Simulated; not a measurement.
# Barriers and T(E) in SiC/MoS2/TaN

Wanted: barrier heights, local density of states and T(E) for SiC/MoS2/TaN. The semiconductor is SiC zinc blende(111), undoped, with its far face capped by hydrogen, and the metal is TaN rock salt(111), with MoS2 3R layers between them (two layers in the relaxed core). After relaxation the nearest pair at the metal is N–S at 3.30 Å, at a slant, too long for a bond. The common net has a side of 3.097 Å, which strains the semiconductor by +0.0 %, the layer between by -2.3 % and the metal by -0.9 %, against typed lattice constants near PBE's. The first steps treat the bulk crystals alone.

Main program and level: unnamed code; PBE+D3(BJ) DFT, plane waves, PAW files, in the first sound run; inputs show where later runs differ.

### 1. The structure

It takes space group F-43m (No. 216, cubic). The conventional cell has a = 4.380 Å, b = 4.380 Å, c = 4.380 Å, α = 90.00°, β = 90.00°, γ = 90.00°. Nearest to Si lie 4 C at 1.90 Å. Nearest to C lie 4 Si at 1.90 Å. Farther neighbours are not listed.

As a file:

```cif
data_structure
_symmetry_space_group_name_H-M 'F-43m'
_symmetry_Int_Tables_number 216
_cell_length_a 4.3799
_cell_length_b 4.3799
_cell_length_c 4.3799
_cell_angle_alpha 90.000
_cell_angle_beta 90.000
_cell_angle_gamma 90.000
_cell_volume 84.02
loop_
_atom_site_label
_atom_site_type_symbol
_atom_site_symmetry_multiplicity
_atom_site_Wyckoff_symbol
_atom_site_fract_x
_atom_site_fract_y
_atom_site_fract_z
_atom_site_occupancy
Si1 Si 4 a 0.00000 0.00000 0.00000 1
C1 C 4 c 0.25000 0.25000 0.25000 1
```

### 2. Layer spacing of the electrode, electrode SiC zinc blende(111)

The electrode is held to the junction's net and relaxed along the normal; its spacing is used for the ideal lead layers.

input.yaml reads:

```yaml
crystal:
  lattice:
    - [3.097, 0.0, 0.0]
    - [-1.5485, 2.6820806755, 0.0]
    - [0.0, 0.0, 7.5866014998]
  atoms:
    - { symbol: Si, position: [0.0, 0.0, 0.0] }
    - { symbol: C, position: [0.0, 0.0, 0.25] }
    - { symbol: Si, position: [0.3333333333, 0.6666666667, 0.3333333333] }
    - { symbol: C, position: [0.3333333333, 0.6666666667, 0.5833333333] }
    - { symbol: Si, position: [0.6666666667, 0.3333333333, 0.6666666667] }
    - { symbol: C, position: [0.6666666667, 0.3333333333, 0.9166666667] }
kpoints:
  mp_grid: { grid: [12, 12, 4] }
scf:
  occupations: { method: fermi_dirac, width: 0.1 }
  max_iter: 150
hamiltonian:
  xc: pbe
  dispersion: d3bj
relax:
  f_tol: 0.01
  max_steps: 40
  cell: { fix: [a, b, angles] }
```

Started as:

```sh
$ dft run input.yaml --threads 4 --pin off --max-ram 10240MiB --backend cpu --events-out ev --progress --plain --runs-dir out
```

Numbers of over 12 decimals in the logs are rounded to 6 here.

Log:

```text
Engine: dft, aarch64-unknown-linux-gnu
Pseudopotentials: kind: paw
Pseudopotential: Si, paw, valence charge 4, recommended cutoff 420 eV (normal), Si.paw
Pseudopotential: C, paw, valence charge 4, recommended cutoff 420 eV (normal), C.paw
Functional definition: PBE
  parameter kappa = 0.804
  parameter beta = 0.066725
  exchange = pbe_x(kappa = kappa, mu = beta*pi^2/3)
  correlation = pbe_c(beta = beta)
Crystal: 6 atoms, lattice volume = 63.017 Å³
Basis set: ecut = 420 eV, 1225 PW (Γ), exchange–correlation on 48×48×108 points (8 copies of the dense FFT grid, shifted against one another)
Bands: 18, of which v1, the nominal top of the filled ones, is band 12 counted from 1 (11 counted from 0)
Symmetry: 18 space group operations
Space group: R3m (ITA 160), of the structure as read, at distance tolerance 4.0e-5 Å
k-points: 69 of 576 (time reversal used)
Non-local potential: Si, projectors of the file, l = 0: 2, l = 1: 2, l = 2: 2
Non-local potential: C, projectors of the file, l = 0: 2, l = 1: 2, l = 2: 1
PAW form: soft (Blöchl's): semilocal exchange-correlation on the pseudo side does not see the compensation charge
PAW one-centre angular grid: Si, 110 points (default); XC on 64 Gauss nodes
PAW one-centre angular grid: C, 110 points (default); XC on 64 Gauss nodes
Initial density: superposition of atomic densities (neutral atoms: chi_scale 0, normalization atom), corrected by the library's trained network
Initial wavefunctions: pseudopotential atomic-orbital guess
Functional: x = pbe(κ = 0.804, μ = 0.219515), c = pbe(β = 0.066725)
SCF iter   1: F=—  HF=-2663.260620 eV  |F-HF|=—  |Δ(HF+E_count)|=         —  Δρ=2.38e-3  dr2=3.80e-3  ethr=1.77e-3  ⟨swp⟩=5.7  Hψ=7146  notcnv=0
preconditioner: auto → none  [insulator: Δε(μ)=1.348 eV  Ē_g=11.854 eV  σ=0.100 eV  W_gap=1.00  n_scr=4 (ndim 8)  ℏωp=22.9 eV  f_vac=0.000  D(μ)=0.00/eV (n_scr^D=0)  ε∞_Penn≈4.7]
SCF iter   2: F=—  HF=-2663.260552 eV  |F-HF|=—  |Δ(HF+E_count)|=   6.86e-5  Δρ=5.54e-4  dr2=5.85e-5  ethr=1.58e-5  ⟨swp⟩=2.3  Hψ=2590  notcnv=0
SCF iter   3: F=—  HF=-2663.260716 eV  |F-HF|=—  |Δ(HF+E_count)|=   1.65e-4  Δρ=2.58e-4  dr2=1.20e-5  ethr=2.44e-7  ⟨swp⟩=2.8  Hψ=1980  notcnv=0
iter 4 did not close the SCF: its close was put off for the readings that it lacked (scf_convergence_deferred on its scf_iter line)
SCF iter   4: F=-2663.260763 eV  HF=-2663.260762 eV  |F-HF|=1.88e-7  |Δ(HF+E_count)|=   4.61e-5  Δρ=1.36e-5  dr2=5.17e-8  ethr=5.01e-8  ⟨swp⟩=2.0  Hψ=1946  notcnv=0
iter 5 did not close the SCF: its close was put off for the readings that it lacked (scf_convergence_deferred on its scf_iter line)
SCF iter   5: F=-2663.260763 eV  HF=-2663.260763 eV  |F-HF|=7.41e-10  |Δ(HF+E_count)|=   2.12e-7  Δρ=1.49e-6  dr2=9.24e-10  ethr=2.16e-10  ⟨swp⟩=2.0  Hψ=1968  notcnv=0
SCF iter   6: F=-2663.260763 eV  HF=-2663.260763 eV  |F-HF|=3.05e-11  |Δ(HF+E_count)|=  8.72e-10  Δρ=2.40e-7  dr2=2.16e-11  ethr=3.85e-12  ⟨swp⟩=1.4  Hψ=3467  notcnv=0
SCF 1 converged in 6 iterations: F = -2663.260763 eV  dr2 = 2.16e-11
  greatest PAW one-centre occupation: 0.643 electrons in one spin orbital (limit 2), on the C atom at site 5 (counted from 0), in its partial waves of l = 0
relax step   1: F+E_penalty+E_count = -2663.26076253 eV  Δ(F+E_penalty+E_count) = +0.000e0 eV  max|allowed force component| = 5.992e-4 eV/Å  Δτ_max = 0.0000 Å  P = -4.555 GPa  Ω = 63.017 Å³  fix = [a, b, alpha, beta, gamma]  reactions: a -4.542, b -4.542 GPa  (6 SCF iters, dr2 threshold 1.00e-7 eV, accepted)
Crystal: 6 atoms, lattice volume = 62.565 Å³
Basis set: ecut = 420 eV, 1213 PW (Γ), exchange–correlation on 48×48×108 points (8 copies of the dense FFT grid, shifted against one another)
Initial density: handed on by an earlier stage of this run
Initial wavefunctions: those handed on with the density
iter 1 solved again at ethr=1.15e-5 eV; its pass at ethr=3.10e-3 eV (dr2=2.77e-3 eV) is discarded
SCF iter   1: F=—  HF=-2663.269685 eV  |F-HF|=—  |Δ(HF+E_count)|=         —  Δρ=2.01e-3  dr2=2.86e-3  ethr=1.15e-5  ⟨swp⟩=2.8  Hψ=7187  notcnv=0
preconditioner: auto → none  [insulator: Δε(μ)=1.332 eV  Ē_g=11.925 eV  σ=0.100 eV  W_gap=1.00  n_scr=4 (ndim 8)  ℏωp=23.0 eV  f_vac=0.000  D(μ)=0.00/eV (n_scr^D=0)  ε∞_Penn≈4.7]
SCF iter   2: F=—  HF=-2663.268826 eV  |F-HF|=—  |Δ(HF+E_count)|=   8.59e-4  Δρ=4.85e-4  dr2=1.13e-4  ethr=1.15e-5  ⟨swp⟩=2.1  Hψ=1886  notcnv=0
SCF iter   3: F=—  HF=-2663.268824 eV  |F-HF|=—  |Δ(HF+E_count)|=   2.03e-6  Δρ=1.54e-4  dr2=7.55e-6  ethr=4.73e-7  ⟨swp⟩=2.2  Hψ=2070  notcnv=0
iter 4 did not close the SCF: its close was put off for the readings that it lacked (scf_convergence_deferred on its scf_iter line)
SCF iter   4: F=-2663.268825 eV  HF=-2663.268825 eV  |F-HF|=1.08e-7  |Δ(HF+E_count)|=   1.43e-6  Δρ=2.11e-5  dr2=1.06e-7  ethr=3.15e-8  ⟨swp⟩=2.0  Hψ=2070  notcnv=0
iter 5 did not close the SCF: its close was put off for the readings that it lacked (scf_convergence_deferred on its scf_iter line)
SCF iter   5: F=-2663.268825 eV  HF=-2663.268825 eV  |F-HF|=1.18e-9  |Δ(HF+E_count)|=   1.19e-7  Δρ=1.90e-6  dr2=1.07e-9  ethr=4.43e-10  ⟨swp⟩=2.5  Hψ=2020  notcnv=0
SCF iter   6: F=-2663.268825 eV  HF=-2663.268825 eV  |F-HF|=1.36e-11  |Δ(HF+E_count)|=   1.42e-9  Δρ=1.93e-7  dr2=9.33e-12  ethr=4.48e-12  ⟨swp⟩=1.0  Hψ=3516  notcnv=0
SCF 2 converged in 6 iterations: F = -2663.268825 eV  dr2 = 9.33e-12
  greatest PAW one-centre occupation: 0.644 electrons in one spin orbital (limit 2), on the C atom at site 5 (counted from 0), in its partial waves of l = 0
relax step   2: F+E_penalty+E_count = -2663.26882530 eV  Δ(F+E_penalty+E_count) = -8.063e-3 eV  max|allowed force component| = 5.768e-2 eV/Å  Δτ_max = 0.0033 Å  P = -3.047 GPa  Ω = 62.565 Å³  energy of the carried Pulay correction = +8.085e-4 eV  fix = [a, b, alpha, beta, gamma]  reactions: a -4.094, b -4.094 GPa  (6 SCF iters, dr2 threshold 6.00e-7 eV, accepted)
Crystal: 6 atoms, lattice volume = 62.492 Å³
iter 1 solved again at ethr=3.71e-7 eV; its pass at ethr=3.10e-3 eV (dr2=8.91e-5 eV) is discarded
SCF iter   1: F=—  HF=-2663.269323 eV  |F-HF|=—  |Δ(HF+E_count)|=         —  Δρ=3.84e-4  dr2=9.75e-5  ethr=3.71e-7  ⟨swp⟩=2.8  Hψ=6924  notcnv=0
preconditioner: auto → none  [insulator: Δε(μ)=1.306 eV  Ē_g=11.926 eV  σ=0.100 eV  W_gap=1.00  n_scr=4 (ndim 8)  ℏωp=23.0 eV  f_vac=0.000  D(μ)=0.00/eV (n_scr^D=0)  ε∞_Penn≈4.7]
SCF iter   2: F=—  HF=-2663.269301 eV  |F-HF|=—  |Δ(HF+E_count)|=   2.19e-5  Δρ=9.94e-5  dr2=4.61e-6  ethr=3.71e-7  ⟨swp⟩=2.1  Hψ=1891  notcnv=0
iter 3 did not close the SCF: its close was put off for the readings that it lacked (scf_convergence_deferred on its scf_iter line)
SCF iter   3: F=-2663.269300 eV  HF=-2663.269300 eV  |F-HF|=9.93e-9  |Δ(HF+E_count)|=   1.41e-6  Δρ=2.48e-5  dr2=1.96e-7  ethr=1.92e-8  ⟨swp⟩=2.7  Hψ=2085  notcnv=0
iter 4 did not close the SCF: its close was put off for the readings that it lacked (scf_convergence_deferred on its scf_iter line)
SCF iter   4: F=-2663.269300 eV  HF=-2663.269300 eV  |F-HF|=3.39e-9  |Δ(HF+E_count)|=   3.68e-9  Δρ=4.71e-6  dr2=5.79e-9  ethr=8.15e-10  ⟨swp⟩=2.1  Hψ=2074  notcnv=0
iter 5 did not close the SCF: its close was put off for the readings that it lacked (scf_convergence_deferred on its scf_iter line)
SCF iter   5: F=-2663.269300 eV  HF=-2663.269300 eV  |F-HF|=1.15e-10  |Δ(HF+E_count)|=   3.78e-9  Δρ=5.50e-7  dr2=9.89e-11  ethr=2.41e-11  ⟨swp⟩=2.9  Hψ=2202  notcnv=0
SCF iter   6: F=-2663.269300 eV  HF=-2663.269300 eV  |F-HF|=4.55e-12  |Δ(HF+E_count)|=  1.29e-10  Δρ=8.87e-8  dr2=2.14e-12  ethr=1.00e-12  ⟨swp⟩=1.0  Hψ=3586  notcnv=0
SCF 3 converged in 6 iterations: F = -2663.269300 eV  dr2 = 2.14e-12
relax step   3: F+E_penalty+E_count = -2663.26929957 eV  Δ(F+E_penalty+E_count) = -4.743e-4 eV  max|allowed force component| = 3.655e-2 eV/Å  Δτ_max = 0.0003 Å  P = -2.797 GPa  Ω = 62.492 Å³  energy of the carried Pulay correction = +9.389e-4 eV  fix = [a, b, alpha, beta, gamma]  reactions: a -4.074, b -4.074 GPa  (6 SCF iters, dr2 threshold 6.00e-7 eV, accepted)
[...]
relax step   4: F+E_penalty+E_count = -2663.26942675 eV  Δ(F+E_penalty+E_count) = -1.272e-4 eV  max|allowed force component| = 3.366e-5 eV/Å  Δτ_max = 0.0009 Å  P = -2.755 GPa  Ω = 62.481 Å³  energy of the carried Pulay correction = +9.581e-4 eV  fix = [a, b, alpha, beta, gamma]  reactions: a -4.132, b -4.132 GPa  (6 SCF iters, dr2 threshold 1.46e-7 eV, accepted)
Initial wavefunctions: pseudopotential atomic-orbital guess (no wavefunctions were taken with the density)
iter 1 solved again at ethr=7.85e-8 eV; its pass at ethr=3.10e-3 eV (dr2=1.88e-5 eV) is discarded
SCF iter   1: F=—  HF=-2663.268558 eV  |F-HF|=—  |Δ(HF+E_count)|=         —  Δρ=4.28e-5  dr2=1.56e-7  ethr=7.85e-8  ⟨swp⟩=3.0  Hψ=10468  notcnv=0
preconditioner: auto → none  [insulator: Δε(μ)=1.310 eV  Ē_g=11.926 eV  σ=0.100 eV  W_gap=1.00  n_scr=4 (ndim 8)  ℏωp=23.0 eV  f_vac=0.000  D(μ)=0.00/eV (n_scr^D=0)  ε∞_Penn≈4.7]
SCF iter   2: F=—  HF=-2663.268567 eV  |F-HF|=—  |Δ(HF+E_count)|=   8.47e-6  Δρ=2.16e-5  dr2=3.44e-8  ethr=6.49e-10  ⟨swp⟩=2.0  Hψ=2064  notcnv=0
SCF iter   3: F=—  HF=-2663.268567 eV  |F-HF|=—  |Δ(HF+E_count)|=   1.42e-7  Δρ=3.02e-6  dr2=1.10e-9  ethr=1.43e-10  ⟨swp⟩=2.0  Hψ=2041  notcnv=0
SCF iter   4: F=—  HF=-2663.268567 eV  |F-HF|=—  |Δ(HF+E_count)|=   2.63e-9  Δρ=5.21e-7  dr2=6.32e-11  ethr=4.58e-12  ⟨swp⟩=2.2  Hψ=2003  notcnv=0
iter 5 did not close the SCF: its close was put off for the readings that it lacked (scf_convergence_deferred on its scf_iter line)
SCF iter   5: F=-2663.268567 eV  HF=-2663.268567 eV  |F-HF|=1.36e-12  |Δ(HF+E_count)|=  3.64e-11  Δρ=9.57e-8  dr2=2.11e-12  ethr=1.00e-12  ⟨swp⟩=1.0  Hψ=1242  notcnv=0
SCF iter   6: F=-2663.268567 eV  HF=-2663.268567 eV  |F-HF|=4.55e-13  |Δ(HF+E_count)|=  1.36e-12  Δρ=1.39e-8  dr2=3.87e-14  ethr=1.00e-12  ⟨swp⟩=2.3  Hψ=3641  notcnv=0
SCF 5 converged in 6 iterations: F = -2663.268567 eV  dr2 = 3.87e-14
relax step   5: F+E_penalty+E_count = -2663.26856672 eV  Δ(F+E_penalty+E_count) = +8.600e-4 eV  max|allowed force component| = 2.371e-5 eV/Å  Δτ_max = 0.0000 Å  P = -2.779 GPa  Ω = 62.481 Å³  fix = [a, b, alpha, beta, gamma]  reactions: a -4.147, b -4.147 GPa  stress off target by 4.38e-2 GPa on what of the cell is left free  SCF on the basis re-selected at this cell (its energy is not comparable with the rows above)  (6 SCF iters)
basis re-selected at this cell: Δ(F+E_penalty+E_count) = +8.600e-4 eV, ΔP = -0.024 GPa vs the last step (what re-selecting the basis moved, of the pressure what is left beyond the Pulay correction that the steps carried, after the strain that the cell walked since its last selection, with what the two solves' SCF thresholds leave and, on support functions, any second-order correction that the steps lacked; it is no m [...]
SCF converged after 6 iterations
Free energy (F): -2663.268567 eV
Harris-Foulkes:  -2663.268567 eV  (|F-HF|=4.55e-13)
Internal energy: -2663.268509 eV  (E = F + TS)
E sigma→0 (E₀):  -2663.268538 eV
Entropy (-TS):   -0.000058 eV (-0.010 meV/atom)
Fermi energy:    10.176135 eV
--- Per-component energies (eV) ---
  E_band       = 84.528992
  E_kinetic    = 406.109927
  E_local      = -314.411680  (includes V_loc(G=0)·N_el)
  E_nonlocal   = 155.304386
  E_hartree    = 96.363201
  E_xc         = -316.159897
  E_vxc        = -327.654188  (∫ρ·V_xc dr)
  E_paw        = -1836.181370  (= ΣΔE_a)
  E_vpaw       = -27.545893  (= ΣTr[D̂ρ^β])
  E_aug_tail   = 0.000035  (compensation charges beyond the density's cutoff)
  E_ewald      = -852.497800
  E_disp       = -1.795312  (pairwise vdW)
  E_smearing   = -0.000058  (= −TS)
  E_closure    = 0.000000  (closes the sum)
  Σ components = -2663.268567   (vs F -2663.268567, Δ=0.00e0)
--- Forces (eV/Å), atoms counted from 1 ---
  atom   1  Si     0.00000000    -0.00000000     0.00002384
  atom   2  C     -0.00000000     0.00000000    -0.00002357
  atom   3  Si     0.00000000    -0.00000000     0.00002384
  atom   4  C     -0.00000000     0.00000000    -0.00002357
  atom   5  Si     0.00000000    -0.00000000     0.00002384
  atom   6  C     -0.00000000     0.00000000    -0.00002357
  max |Σ_I F_I| component: 8.04e-7 eV/Å
--- Stress (GPa, compression-positive) ---
       -4.146619      -0.000000      -0.000000
       -0.000000      -4.146619       0.000000
       -0.000000       0.000000      -0.043772
  P = ⅓ Tr σ = -2.7790 GPa (-27.790 kbar)
--- Relaxed structure (4 steps of the walk, 4 accepted, 1 SCFs on fresh bases) ---
  F+E_penalty+E_count = -2663.26856672 eV   max|allowed force component| = 2.371e-5 eV/Å   (the final SCF, on the basis selected at the relaxed cell)
  cell:  # Å, volume = 62.4813 Å³
    - [3.097000, 0, 0]
    - [-1.548500, 2.682081, 0]
    - [0, 0, 7.522069]
  atoms:
    - { symbol: Si, position: [-1.0254456951337849e-19, 0, -0.000279885] }
    - { symbol: C, position: [1.0254456951337851e-19, 0, 0.250280] }
    - { symbol: Si, position: [0.333333, 0.666667, 0.333053] }
    - { symbol: C, position: [0.333333, 0.666667, 0.583613] }
    - { symbol: Si, position: [0.666667, 0.333333, 0.666387] }
    - { symbol: C, position: [0.666667, 0.333333, 0.916947] }
```

It took 7.7 s on 4 threads of Arm Neoverse V2, shared host; peak memory 0.43 GiB.

Relaxation path:

| step | energy less that of the first step (eV) | largest force component (eV/Å) | pressure (GPa) | volume (Å³) |
| --- | --- | --- | --- | --- |
| 1 | 0.0000 | 0.0006 | -4.55 | 63.02 |
| 2 | -0.0081 | 0.0577 | -3.05 | 62.56 |
| 3 | -0.0085 | 0.0365 | -2.80 | 62.49 |
| 4 | -0.0087 | 0.0000 | -2.76 | 62.48 |
| 5* | -0.0078 | 0.0000 | -2.78 | 62.48 |

Relaxation steps marked * repeat the geometry before them on a plane-wave basis chosen anew for their cell, so energy and pressure can jump there.

The run keeps the 18 symmetry operations that it works with, so distortions that break them were not tested.

| cell as run | before | after | change |
| --- | --- | --- | --- |
| a (Å) | 3.097 | 3.097 | -0.0 % |
| b (Å) | 3.097 | 3.097 | -0.0 % |
| c (Å) | 7.587 | 7.522 | -0.9 % |
| volume (Å³/atom) | 10.50 | 10.41 | -0.9 % |

The relaxed structure:

```xyz
6
Lattice="3.0970 0.0000 0.0000 -1.5485 2.6821 0.0000 0.0000 0.0000 7.5221" Properties=species:S:1:pos:R:3 pbc="T T T"
Si    0.0000    0.0000   -0.0021
C     0.0000    0.0000    1.8826
Si    0.0000    1.7881    2.5053
C     0.0000    1.7881    4.3900
Si    1.5485    0.8940    5.0126
C     1.5485    0.8940    6.8973
```

Numbers from this step:

```yaml
free_energy: -2663.2686 eV
fermi_energy: 10.18 eV
pressure: -2.779 GPa
```

The relaxation ends with a largest force component of 2.4e-5 eV/Å.

(Part 1 of 5 ends here.)

[Logs are printed without paths, hosts, clocks, repeated set-up lines and the standing remarks that a program may print on its own settings, such as how far it seeks lower states.]

[Hosts, paths, dates, database ids (printed as entryN), source tags and the programs' standing remarks are cut or masked in the printed files.]
